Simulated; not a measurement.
## O on Rh(111), hcp start, 2x2 cell: photoemission fingerprints

What would XPS and UPS show for O on Rh(111), hcp start, 2x2 cell?

Program: an electronic-structure code. Level of theory: DFT, PBE, plane-wave PAW, scalar-relativistic; PAW set soft_1. Results are calculated unless marked as measured.

## (1) The starting structure

The cell holds 4 atoms: 4 Rh. Its edges and angles: a = 2.708 Å, b = 2.708 Å, c = 21.634 Å, α = 90.0°, β = 90.0°, γ = 60.0°. It derives from Rh. Vacuum lies along c.

## (2) The clean face

The clean face is the reference for what the added atoms change.

input.yaml

```yaml
crystal:
  lattice:
    - [2.7082189719, 0.0, 0.0]
    - [1.354109486, 2.3453864287, 0.0]
    - [0.0, 0.0, 21.633754593]
  atoms:
    - { symbol: Rh, position: [0.0, 0.0, 0.65331954] }
    - { symbol: Rh, position: [0.666666667, 0.666666667, 0.551106513] }
    - { symbol: Rh, position: [0.333333333, 0.333333333, 0.448893487] }
    - { symbol: Rh, position: [0.0, 0.0, 0.34668046] }
kpoints:
  mp_grid: { grid: [18, 18, 1] }
scf:
  occupations: { method: fermi_dirac, width: 0.05 }
  n_extra_bands: 12
hamiltonian:
  xc: pbe
  pseudopotentials: { kind: paw, paw: { folder: soft_1 } }
output:
  forces: true
  write_potential: true
  volumetric_format: []
  dos:
    projected: true
    de: 0.05
    e_range: [-30, 12]
    method: { smearing: { sigma: 0.1, scheme: gaussian } }
efield:
  axis: 3
  dipole_correction: true
relax:
  f_tol: 0.03
  max_steps: 50
  constraints: [{ sites: [2, 3] }]
```

Started as:

```bash
$ dft run input.yaml --threads 8 --pin off --max-ram 40960MiB --backend cuda --events-out ev --progress --plain --runs-dir out
```

Numbers of over 12 decimals in the logs are rounded to 6 here.

What it wrote:

```text
The last accepted step is kept in <dir> (removed where the run ends without a failure and the disk answers)
scf.n_extra_bands = 12 over 34 filled bands (N_el = 68.0): the run solves 46 bands
Engine: dft, aarch64-unknown-linux-gnu
Pseudopotentials: kind: paw
Pseudopotential: Rh, paw, valence charge 17, recommended cutoff 420 eV (normal), soft_1/Rh.paw
Functional definition: PBE
  parameter kappa = 0.804
  parameter beta = 0.066725
  exchange = pbe_x(kappa = kappa, mu = beta*pi^2/3)
  correlation = pbe_c(beta = beta)
[...]
Crystal: 4 atoms, lattice volume = 137.414 Å³
Basis set: ecut = 420 eV, 2719 PW (Γ), exchange–correlation on 40×40×300 points (8 copies of the dense FFT grid, shifted against one another)
Bands: 46, of which v1, the nominal top of the filled ones, is band 34 counted from 1 (33 counted from 0)
Symmetry: 6 space group operations
k-points: 37 of 324 (time reversal used)
Non-local potential: Rh, projectors of the file, l = 0: 3, l = 1: 2, l = 2: 2, l = 3: 1
PAW form: soft (Blöchl's): semilocal exchange-correlation on the pseudo side does not see the compensation charge
PAW one-centre angular grid: Rh, 590 points (default); XC on 64 Gauss nodes
Initial density: superposition of atomic densities (neutral atoms: chi_scale 0, normalization atom)
Initial wavefunctions: pseudopotential atomic-orbital guess
[...]
Functional: x = pbe(κ = 0.804, μ = 0.219515), c = pbe(β = 0.066725)
SCF iter   1: F=—  HF=-25611.892623 eV  |F-HF|=—  |Δ(HF+E_count)|=         —  Δρ=6.58e-2  dr2=6.13e0  ethr=3.10e-3  p=0.000 e·Å  D=1.47e-13 V/Å  ΔV_dip=-0.00 eV  dr2_dipole=9.30e-7  V_vac-E_F(+/−)=5.75/5.75 eV  ⟨swp⟩=8.2  Hψ=7797  notcnv=0  defer=38
efield: sawtooth ramp at fractional position 0.9500 (placed from the atoms, in the widest stretch of the axis that holds none; the zero of the levels goes with the place), width 0.1000; the density the first Hamiltonian is built on has a dipole p = 0.000 e·Å; the dipole correction subtracts the counter field D = 1.47e-13 V/Å, which shifts the + side's vacuum level by -0.00 eV against the − side's; the planar-averaged density in the ramp window peaks in size at 3.0e-5 e/Å³
preconditioner: auto → LDOS  [metal: Δε(μ)=0.006 eV  Ē_g=8.371 eV  σ=0.050 eV  W_gap=0.03  n_scr=16 (ndim 8)  ℏωp=19.0 eV  f_vac=0.530  D(μ)=6.37/eV (n_scr^D=60)  β→1.0]
SCF iter   2: F=—  HF=-25612.843667 eV  |F-HF|=—  |Δ(HF+E_count)|=   9.51e-1  Δρ=7.87e-2  dr2=9.66e0  ethr=3.10e-3  p=-0.000 e·Å  D=-1.90e-5 V/Å  ΔV_dip=0.00 eV  dr2_dipole=2.50e-7  V_vac-E_F(+/−)=5.30/5.30 eV  ⟨swp⟩=3.1  Hψ=4559  notcnv=0  defer=108
[...]
SCF iter   9: F=-25610.123454 eV  HF=-25610.123454 eV  |F-HF|=5.70e-8  |Δ(HF+E_count)|=   2.64e-6  Δρ=2.18e-5  dr2=4.57e-7  ethr=2.38e-8  p=0.000 e·Å  D=1.35e-7 V/Å  ΔV_dip=-0.00 eV  dr2_dipole=6.70e-12  V_vac-E_F(+/−)=5.17/5.17 eV  ⟨swp⟩=13.8  Hψ=15849  notcnv=0
SCF 1 converged in 9 iterations: F = -25610.123454 eV  dr2 = 4.57e-7
  greatest PAW one-centre occupation: 1.000 electrons in one spin orbital (limit 2), on the Rh atom at site 1 (counted from 0), in its partial waves of l = 0
relax step   1: F+E_penalty+E_count = -25610.12345424 eV  Δ(F+E_penalty+E_count) = +0.000e0 eV  max|allowed force component| = 2.529e-1 eV/Å  Δτ_max = 0.0000 Å  (9 SCF iters, dr2 threshold 2.25e-5 eV, accepted)
[...]
iter 1 solved again at ethr=2.45e-3 eV; its pass at ethr=3.10e-3 eV (dr2=1.66e0 eV) is discarded
SCF iter   1: F=—  HF=-25610.154913 eV  |F-HF|=—  |Δ(HF+E_count)|=         —  Δρ=1.33e-2  dr2=1.59e0  ethr=2.45e-3  p=0.000 e·Å  D=8.54e-7 V/Å  ΔV_dip=-0.00 eV  dr2_dipole=6.54e-1  V_vac-E_F(+/−)=5.15/5.15 eV  ⟨swp⟩=1.0  Hψ=6406  notcnv=0  defer=51
efield: sawtooth ramp at fractional position 0.9500 (handed on by an earlier solve), width 0.1000; the density the first Hamiltonian is built on has a dipole p = 0.000 e·Å; the dipole correction subtracts the counter field D = 8.54e-7 V/Å, which shifts the + side's vacuum level by -0.00 eV against the − side's; the planar-averaged density in the ramp window peaks in size at 3.4e-5 e/Å³
preconditioner: auto → LDOS  [metal: Δε(μ)=0.018 eV  Ē_g=8.266 eV  σ=0.050 eV  W_gap=0.09  n_scr=16 (ndim 8)  ℏωp=19.0 eV  f_vac=0.540  D(μ)=6.58/eV (n_scr^D=74)  β→1.0]
[...]
SCF 2 converged in 7 iterations: F = -25610.129368 eV  dr2 = 1.04e-6
[...]
relax step   2: F+E_penalty+E_count = -25610.12936807 eV  Δ(F+E_penalty+E_count) = -5.914e-3 eV  max|allowed force component| = 2.348e-1 eV/Å  Δτ_max = 0.1274 Å  (7 SCF iters, dr2 threshold 4.00e-6 eV, accepted)
[...]
SCF 3 converged in 6 iterations: F = -25610.135335 eV  dr2 = 1.58e-6
relax step   3: F+E_penalty+E_count = -25610.13533461 eV  Δ(F+E_penalty+E_count) = -5.967e-3 eV  max|allowed force component| = 1.188e-2 eV/Å  Δτ_max = 0.0500 Å  (6 SCF iters, dr2 threshold 3.45e-6 eV, accepted)
[...]
SCF 4 converged in 4 iterations: F = -25610.135336 eV  dr2 = 2.95e-8
relax step   4: F+E_penalty+E_count = -25610.13533611 eV  Δ(F+E_penalty+E_count) = -1.498e-6 eV  max|allowed force component| = 1.173e-2 eV/Å  Δτ_max = 0.0000 Å  (4 SCF iters, accepted)
[...]
SCF converged after 4 iterations
Free energy (F): -25610.135336 eV
Harris-Foulkes:  -25610.135336 eV  (|F-HF|=1.17e-8)
Internal energy: -25610.080367 eV  (E = F + TS)
E sigma→0 (E₀):  -25610.107851 eV
Entropy (-TS):   -0.054969 eV (-13.742 meV/atom)
Fermi energy:    5.899022 eV
Dipole field:    D = 0.000626 V/Å  (p = 0.000475 e·Å, saw-weighted, corrected)
Work function:   Φ+ = 5.1427 eV   Φ− = 5.1562 eV
Levels:          The Fermi level and band energies are counted from a zero that moves with the ramp; work functions are not
--- Per-component energies (eV) ---
  E_band       = -1443.497681
  E_kinetic    = 2143.727288
  E_local      = -92879.244346  (includes V_loc(G=0)·N_el)
  E_nonlocal   = 1195.198434
  E_hartree    = 45130.553909
  E_xc         = -803.740651
  E_vxc        = -1008.143247  (∫ρ·V_xc dr)
  E_paw        = -14413.661693  (= ΣΔE_a)
  E_vpaw       = -1156.132639  (= ΣTr[D̂ρ^β])
  E_aug_tail   = 0.000319  (compensation charges beyond the density's cutoff)
  E_efield     = 0.000000  (sawtooth field / dipole correction)
  E_vefield    = 0.001324  (∫n·V_field dr)
  E_ewald      = 34017.086372
  E_smearing   = -0.054969  (= −TS)
  E_closure    = 0.000000  (closes the sum)
  Σ components = -25610.135336   (vs F -25610.135336, Δ=0.00e0)
--- Forces (eV/Å), atoms counted from 1 ---
  atom   1  Rh     0.00000000    -0.00000000     0.01172515
  atom   2  Rh    -0.00000000     0.00000000    -0.00649934
  atom   3  Rh     0.00000000    -0.00000000    -0.21231914
  atom   4  Rh    -0.00000000     0.00000000     0.20714715
  max |Σ_I F_I| component: 5.38e-5 eV/Å
--- Band table (eV; the first three rows and the last of 37) ---
  k-point 0: bands = [... 30 lower, 4.0252, 4.8633, 4.8633, 5.1747, 5.1747, 5.8820, 5.8820, 6.0542, ... 8 higher]
  k-point 1: bands = [... 30 lower, 3.9204, 4.8019, 4.8029, 5.1970, 5.2512, 5.4379, 5.8574, 5.8800, ... 8 higher]
  k-point 2: bands = [... 30 lower, 3.8693, 4.6714, 4.7006, 4.8688, 5.1499, 5.2193, 5.8607, 5.8751, ... 8 higher]
  k-point 36: bands = [... 30 lower, 4.8566, 4.8863, 5.7049, 6.0580, 6.1191, 6.1247, 12.6749, 12.8717, ... 8 higher]
--- Relaxed structure (4 steps of the walk, 4 accepted, 0 SCFs on fresh bases) ---
  F+E_penalty+E_count = -25610.13533611 eV   max|allowed force component| = 1.173e-2 eV/Å
  atoms:
    - { symbol: Rh, position: [6.103106775436686e-19, -1.2206213550873377e-18, 0.649744] }
    - { symbol: Rh, position: [0.666667, 0.666667, 0.548935] }
    - { symbol: Rh, position: [0.333333, 0.333333, 0.448893] }
    - { symbol: Rh, position: [0.0, 0.0, 0.346680] }
```

Wall time 3.8 s (1 × NVIDIA GB200 with 8 threads of Arm Neoverse V2, shared host); peak memory 1.3 GiB.

The steps of the relaxation:

| step | energy less that of the first step (eV) | largest force component (eV/Å) |
| --- | --- | --- |
| 1 | 0.0000 | 0.2529 |
| 2 | -0.0059 | 0.2348 |
| 3 | -0.0119 | 0.0119 |
| 4 | -0.0119 | 0.0117 |

The run keeps the 6 symmetry operations that it works with, so distortions that break them were not tested.

The atoms that moved most (Å):

| atom | dx | dy | dz | length |
| --- | --- | --- | --- | --- |
| Rh1 | 0.000 | 0.000 | -0.077 | 0.077 |
| Rh2 | 0.000 | 0.000 | -0.047 | 0.047 |

Final coordinates:

```xyz
4
Lattice="2.7082 0.0000 0.0000 1.3541 2.3454 0.0000 0.0000 0.0000 21.6338" Properties=species:S:1:pos:R:3
Rh    0.0000    0.0000   14.0564
Rh    2.7082    1.5636   11.8755
Rh    1.3541    0.7818    9.7113
Rh    0.0000    0.0000    7.5000
```

Numbers from this step:

| Quantity | Value |
| --- | --- |
| free energy | -25610.1353 eV |
| energy at zero smearing | -25610.1079 eV |
| smearing term TS | 0.05497 eV |
| Fermi energy | 5.899 eV |
| symmetry operations | 6 |
| zero of energy | Fermi level |
| share of occupied states in no projected shell | 0.0113 of the occupied states in the window |
| DOS at the Fermi level | 6.622 states/eV/cell |
| work function, upper face | 5.143 eV |
| work function, lower face | 5.157 eV |

The DOS has structure finer than the step of the table below, so its rows give means over 0.5 eV, whole bins alone (the curve runs from -9.07 to 9.32 eV). Peaks (eV: height): total -2.77: 9.81, -1.48: 8.04, -0.57: 8.27, 0.23: 9.13; Rh 4d -2.77: 9.33, -1.48: 7.56, -0.57: 7.71, 0.23: 8.56; Rh 5s -5.17: 1.10, 2.52: 0.987, 3.42: 0.973, 4.83: 0.997; Rh 5p* 6.83: 2.07, 7.83: 2.29, 8.32: 2.24, 9.03: 1.93.

* holds the states left over by the projection beside any projected weight of its own. DOS against E, zero at the Fermi level; means over each step; values in states/eV/cell:

| E (eV) | total | Rh 4d | Rh 5s | Rh 5p* |
| --- | --- | --- | --- | --- |
| -8.0 | 0 | 0 | 0 | 0 |
| -7.5 | 0.0609 | 4.6e-4 | 0.0598 | 6.4e-4 |
| -7.0 | 0.216 | 0.00301 | 0.210 | 0.00338 |
| -6.5 | 0.279 | 0.0156 | 0.257 | 0.00620 |
| -6.0 | 1.05 | 0.550 | 0.489 | 0.0151 |
| -5.5 | 4.50 | 3.50 | 0.964 | 0.0439 |
| -5.0 | 6.25 | 5.28 | 0.909 | 0.0689 |
| -4.5 | 5.29 | 4.71 | 0.505 | 0.0777 |
| -4.0 | 5.60 | 5.24 | 0.263 | 0.0929 |
| -3.5 | 4.45 | 4.17 | 0.219 | 0.0650 |
| -3.0 | 7.19 | 6.79 | 0.286 | 0.109 |
| -2.5 | 8.32 | 7.85 | 0.337 | 0.126 |
| -2.0 | 6.43 | 5.83 | 0.461 | 0.136 |
| -1.5 | 6.83 | 6.37 | 0.337 | 0.124 |
| -1.0 | 5.72 | 5.37 | 0.256 | 0.0929 |
| -0.5 | 7.08 | 6.64 | 0.337 | 0.105 |
| 0.0 | 6.87 | 6.42 | 0.351 | 0.0926 |
| 0.5 | 6.84 | 6.56 | 0.235 | 0.0493 |
| 1.0 | 2.21 | 1.67 | 0.470 | 0.0735 |
| 1.5 | 0.850 | 0.362 | 0.366 | 0.122 |
| 2.0 | 1.25 | 0.466 | 0.561 | 0.219 |
| 2.5 | 1.32 | 0.360 | 0.656 | 0.308 |
| 3.0 | 0.776 | 0.192 | 0.335 | 0.249 |
| 3.5 | 1.55 | 0.291 | 0.707 | 0.555 |
| 4.0 | 1.06 | 0.150 | 0.405 | 0.509 |
| 4.5 | 0.932 | 0.114 | 0.345 | 0.472 |
| 5.0 | 1.65 | 0.138 | 0.451 | 1.06 |
| 5.5 | 1.53 | 0.0736 | 0.273 | 1.18 |
| 6.0 | 1.47 | 0.0551 | 0.157 | 1.26 |
| 6.5 | 1.21 | 0.0289 | 0.0933 | 1.08 |
| 7.0 | 1.56 | 0.0325 | 0.137 | 1.39 |
| 7.5 | 1.50 | 0.0223 | 0.133 | 1.35 |
| 8.0 | 2.68 | 0.0621 | 0.752 | 1.87 |
| 8.5 | 2.55 | 0.0465 | 0.608 | 1.90 |
| 9.0 | 2.32 | 0.0542 | 0.516 | 1.75 |

The planar mean, electrostatic potential oscillates, so the rows of the table below give means over windows of 1 Å about each position, cut where the curve ends. Its maxima inside the range that stand out by 2 % of the span (Å: eV): 8.7: -0.484, 10.8: -1.07, 13.0: -0.673. Its minima: 7.5: -23.7, 9.7: -23.9, 11.8: -23.9, 14.0: -23.5.

From the Fermi level. Planar mean, electrostatic potential against z; means over each step:

| z (Å) | planar mean, electrostatic potential (eV) |
| --- | --- |
| 0 | 5.15 |
| 1 | 5.16 |
| 2 | 5.16 |
| 3 | 5.16 |
| 4 | 5.15 |
| 5 | 5.05 |
| 6 | 3.60 |
| 7 | -12.8 |
| 8 | -13.1 |
| 9 | -8.71 |
| 10 | -17.8 |
| 11 | -6.30 |
| 12 | -19.8 |
| 13 | -4.54 |
| 14 | -19.8 |
| 15 | -2.61 |
| 16 | 4.66 |
| 17 | 5.11 |
| 18 | 5.14 |
| 19 | 5.14 |
| 20 | 5.14 |
| 21 | 5.15 |

Recipe: projected DOS times atomic cross section and asymmetry factor (linear light, 0° from the polarisation), occupied states only, Fermi edge at 300 K, a Lorentzian width of 0.05 eV growing by 0.08 eV per eV of binding energy, and a resolution of 0.6 eV. Each atom is damped by exp[−depth/(λ cos θ)], θ = 45° from the normal, λ from the universal curve. Curves are cut 10 eV under the photon energy, above any shell that the free atom's threshold puts out of reach, or at the lower edge of the window: 9.1 eV at 21.2 eV, 9.1 eV at 100 eV, 9.1 eV at 150 eV, 9.1 eV at 1486.7 eV and 9.1 eV at 8047.8 eV. Matrix elements of the solid and inelastic losses aren't modelled, nor non-dipole terms, which matter above 3 keV.

How the area divides among the shells (%):

| shell | 21.2 eV | 100 eV | 150 eV | 1486.7 eV | 8047.8 eV |
| --- | --- | --- | --- | --- | --- |
| Rh 5s | 0.1 | 7.7 | 6.0 | 2.0 | 21.9 |
| Rh 4d | 99.7 | 92.2 | 93.9 | 97.9 | 77.6 |

At the Fermi level the DOS is 6.62 states/eV a cell, and on the broadened curves Rh 4d holds 93 % of the total there.

## (3) Relaxation

System of this step: Rh16O3. The cell holds 19 atoms: 3 O and 16 Rh. Cell: a = 5.416 Å, b = 5.416 Å, c = 22.784 Å, α = 90.0°, β = 90.0°, γ = 60.0°. It derives from Rh. How the cell was made: adsorbate; added: O; site: hcp; coverage 0.75 monolayer; cell: 2x2; on one face. Regions: ad, 3 atoms (3 O); L1, 4 atoms (4 Rh); L2, 4 atoms (4 Rh); L3, 4 atoms (4 Rh); rest, 4 atoms (4 Rh). Vacuum lies along c.

Levels and vacuum steps follow bond lengths, so the atoms are relaxed first. 8 atoms are held to stand for the bulk. A dipole correction cancels the field between unlike faces.

input.yaml

```yaml
crystal:
  lattice:
    - [5.4164379439, 0.0, 0.0]
    - [2.7082189719, 4.6907728574, 0.0]
    - [0.0, 0.0, 22.783754593]
  atoms:
    - { symbol: O, position: [0.335133509, 0.333333333, 0.670818084] }
    - { symbol: O, position: [0.833800516, 0.833333333, 0.670818084] }
    - { symbol: O, position: [0.335565084, 0.833333333, 0.670818084] }
    - { symbol: Rh, position: [0.0, 0.0, 0.620343523] }
    - { symbol: Rh, position: [0.5, 0.0, 0.620343523] }
    - { symbol: Rh, position: [0.0, 0.5, 0.620343523] }
    - { symbol: Rh, position: [0.5, 0.5, 0.620343523] }
    - { symbol: Rh, position: [0.833333333, 0.333333333, 0.523289654] }
    - { symbol: Rh, position: [0.333333333, 0.333333333, 0.523289654] }
    - { symbol: Rh, position: [0.833333333, 0.833333333, 0.523289654] }
    - { symbol: Rh, position: [0.333333333, 0.833333333, 0.523289654] }
    - { symbol: Rh, position: [0.166666667, 0.166666667, 0.426235785] }
    - { symbol: Rh, position: [0.666666667, 0.166666667, 0.426235785] }
    - { symbol: Rh, position: [0.166666667, 0.666666667, 0.426235785] }
    - { symbol: Rh, position: [0.666666667, 0.666666667, 0.426235785] }
    - { symbol: Rh, position: [0.0, 0.0, 0.329181916] }
    - { symbol: Rh, position: [0.5, 0.0, 0.329181916] }
    - { symbol: Rh, position: [0.0, 0.5, 0.329181916] }
    - { symbol: Rh, position: [0.5, 0.5, 0.329181916] }
kpoints:
  mp_grid: { grid: [6, 6, 1] }
scf:
  occupations: { method: fermi_dirac, width: 0.05 }
  n_extra_bands: 15
hamiltonian:
  xc: pbe
  pseudopotentials: { kind: paw, paw: { folder: soft_1 } }
output:
  forces: true
  write_potential: true
  volumetric_format: []
efield:
  axis: 3
  dipole_correction: true
relax:
  f_tol: 0.03
  max_steps: 45
  constraints: [{ sites: [11, 12, 13, 14, 15, 16, 17, 18] }]
```

What it wrote:

```text
[...]
concurrent solve slots: 7 of 8 are kept, ahead of what memory takes: no pass of the eigensolver takes more rounds on 7
[...]
Crystal: 19 atoms, lattice volume = 578.873 Å³
Basis set: ecut = 420 eV, 11267 PW (Γ), exchange–correlation on 80×80×320 points (8 copies of the dense FFT grid, shifted against one another)
Bands: 160, of which v1, the nominal top of the filled ones, is band 145 counted from 1 (144 counted from 0)
Symmetry: 1 space group operations
[...]
k-points: 20 of 36 (time reversal used)
[...]
SCF iter   1: F=—  HF=-104151.060061 eV  |F-HF|=—  |Δ(HF+E_count)|=         —  Δρ=9.61e-2  dr2=9.45e1  ethr=3.10e-3  p=-0.000 e·Å  D=-5.42e-6 V/Å  ΔV_dip=0.00 eV  dr2_dipole=9.62e0  V_vac-E_F(+/−)=5.66/5.66 eV  ⟨swp⟩=7.2  Hψ=12621  notcnv=0
[...]
SCF iter   2: F=—  HF=-104149.619523 eV  |F-HF|=—  |Δ(HF+E_count)|=    1.44e0  Δρ=8.17e-2  dr2=3.68e1  ethr=3.10e-3  p=-0.071 e·Å  D=-2.23e-2 V/Å  ΔV_dip=0.51 eV  dr2_dipole=4.88e-2  V_vac-E_F(+/−)=5.78/5.28 eV  ⟨swp⟩=4.0  Hψ=9033  notcnv=0
[...]
SCF iter  10: F=-104139.163365 eV  HF=-104139.163367 eV  |F-HF|=1.98e-6  |Δ(HF+E_count)|=   1.58e-6  Δρ=2.05e-5  dr2=4.70e-6  ethr=7.76e-9  p=-0.125 e·Å  D=-3.90e-2 V/Å  ΔV_dip=0.89 eV  dr2_dipole=7.22e-7  V_vac-E_F(+/−)=6.03/5.14 eV  ⟨swp⟩=12.0  Hψ=33550  notcnv=0
SCF 1 converged in 10 iterations: F = -104139.163365 eV  dr2 = 4.70e-6
[...]
relax step   1: F+E_penalty+E_count = -104139.16336539 eV  Δ(F+E_penalty+E_count) = +0.000e0 eV  max|allowed force component| = 1.141e0 eV/Å  Δτ_max = 0.0000 Å  (10 SCF iters, dr2 threshold 2.25e-5 eV, accepted)
[...]
SCF 2 converged in 6 iterations: F = -104139.419498 eV  dr2 = 7.68e-5
relax step   2: F+E_penalty+E_count = -104139.41949824 eV  Δ(F+E_penalty+E_count) = -2.561e-1 eV  max|allowed force component| = 4.283e-1 eV/Å  Δτ_max = 0.1141 Å  (6 SCF iters, dr2 threshold 8.13e-5 eV, accepted)
[...]
SCF 3 converged in 6 iterations: F = -104139.450095 eV  dr2 = 5.21e-6
relax step   3: F+E_penalty+E_count = -104139.45009519 eV  Δ(F+E_penalty+E_count) = -3.060e-2 eV  max|allowed force component| = 1.600e-1 eV/Å  Δτ_max = 0.0446 Å  (6 SCF iters, dr2 threshold 1.15e-5 eV, accepted)
[...]
relax step   4: F+E_penalty+E_count = -104139.45604880 eV  Δ(F+E_penalty+E_count) = -5.954e-3 eV  max|allowed force component| = 5.486e-2 eV/Å  Δτ_max = 0.0381 Å  (7 SCF iters, dr2 threshold 3.57e-6 eV, accepted)
[...]
SCF 5 converged in 7 iterations: F = -104139.456231 eV  dr2 = 1.55e-8
relax step   5: F+E_penalty+E_count = -104139.45623133 eV  Δ(F+E_penalty+E_count) = -1.825e-4 eV  max|allowed force component| = 2.816e-2 eV/Å  Δτ_max = 0.0081 Å  (7 SCF iters, accepted)
[...]
SCF converged after 7 iterations
[...]
--- Relaxed structure (5 steps of the walk, 5 accepted, 0 SCFs on fresh bases) ---
  F+E_penalty+E_count = -104139.45623133 eV   max|allowed force component| = 2.816e-2 eV/Å
  atoms:
    - { symbol: O, position: [0.329462, 0.341078, 0.674389] }
    - { symbol: O, position: [0.841075, 0.829477, 0.674389] }
    - { symbol: O, position: [0.329459, 0.829486, 0.674390] }
    - { symbol: Rh, position: [-0.00421164, 0.00843998, 0.621594] }
    - { symbol: Rh, position: [0.500005, 9.156052274508534e-6, 0.625930] }
    - { symbol: Rh, position: [-0.00421558, 0.495794, 0.621597] }
    - { symbol: Rh, position: [0.508427, 0.495801, 0.621598] }
    - { symbol: Rh, position: [0.833314, 0.333339, 0.524082] }
    - { symbol: Rh, position: [0.333097, 0.333765, 0.520499] }
    - { symbol: Rh, position: [0.833743, 0.833121, 0.520499] }
    - { symbol: Rh, position: [0.333096, 0.833120, 0.520497] }
    - { symbol: Rh, position: [0.166666667, 0.166666667, 0.426236] }
    - { symbol: Rh, position: [0.666666667, 0.166666667, 0.426236] }
    - { symbol: Rh, position: [0.166666667, 0.666667, 0.426236] }
    - { symbol: Rh, position: [0.666666667, 0.666667, 0.426236] }
    - { symbol: Rh, position: [0.0, 0.0, 0.329181916] }
    - { symbol: Rh, position: [0.5, 0.0, 0.329181916] }
    - { symbol: Rh, position: [2.7755575615628914e-17, 0.500000, 0.329181916] }
    - { symbol: Rh, position: [0.5, 0.500000, 0.329181916] }
```

Wall time 6.1 s (1 × NVIDIA GB200 with 8 threads); peak memory 1.4 GiB.

This run has no spin polarisation, although Rh can carry a moment.

The steps of the relaxation:

| step | energy less that of the first step (eV) | largest force component (eV/Å) |
| --- | --- | --- |
| 1 | 0.0000 | 1.1407 |
| 2 | -0.2561 | 0.4283 |
| 3 | -0.2867 | 0.1600 |
| 4 | -0.2927 | 0.0549 |
| 5 | -0.2929 | 0.0282 |

The atoms that moved most (Å):

| atom | dx | dy | dz | length |
| --- | --- | --- | --- | --- |
| Rh5 | 0.000 | 0.000 | 0.127 | 0.127 |
| O3 | -0.043 | -0.018 | 0.081 | 0.094 |
| O1 | -0.010 | 0.036 | 0.081 | 0.090 |
| O2 | 0.029 | -0.018 | 0.081 | 0.088 |
| Rh11 | -0.002 | -0.001 | -0.064 | 0.064 |
| Rh10 | 0.002 | -0.001 | -0.064 | 0.064 |
| Rh9 | 0.000 | 0.002 | -0.064 | 0.064 |
| Rh7 | 0.034 | -0.020 | 0.029 | 0.049 |

Numbers from this step:

```yaml
free_energy: -104139.4562 eV
energy_at_zero_smearing: -104139.3478 eV
smearing_term_ts: 0.2169 eV
fermi_energy: 5.563 eV
symmetry_operations: 1
work_function_upper_face: 6.153 eV
work_function_lower_face: 5.107 eV
```

The relaxation ends 15 meV an atom lower, with a largest force component of 0.028 eV/Å on the free atoms. For the work function, upper face, step 2 gave 5.14 eV; this run, with 19 atoms, gives 6.15 eV (+20 %).

[end of part 1 of 3]

[Logs are printed without paths, hosts, clocks, repeated set-up lines and the standing remarks that a program may print on its own settings, such as how far it seeks lower states.]

[Hosts, paths, dates, database ids (printed as entryN), source tags and the programs' standing remarks are cut or masked in the printed files.]

[Maps of the electrostatic potential energy from the program leave out the sawtooth potential of an applied field or a dipole correction, so their vacuum need not be flat; work functions include it.]
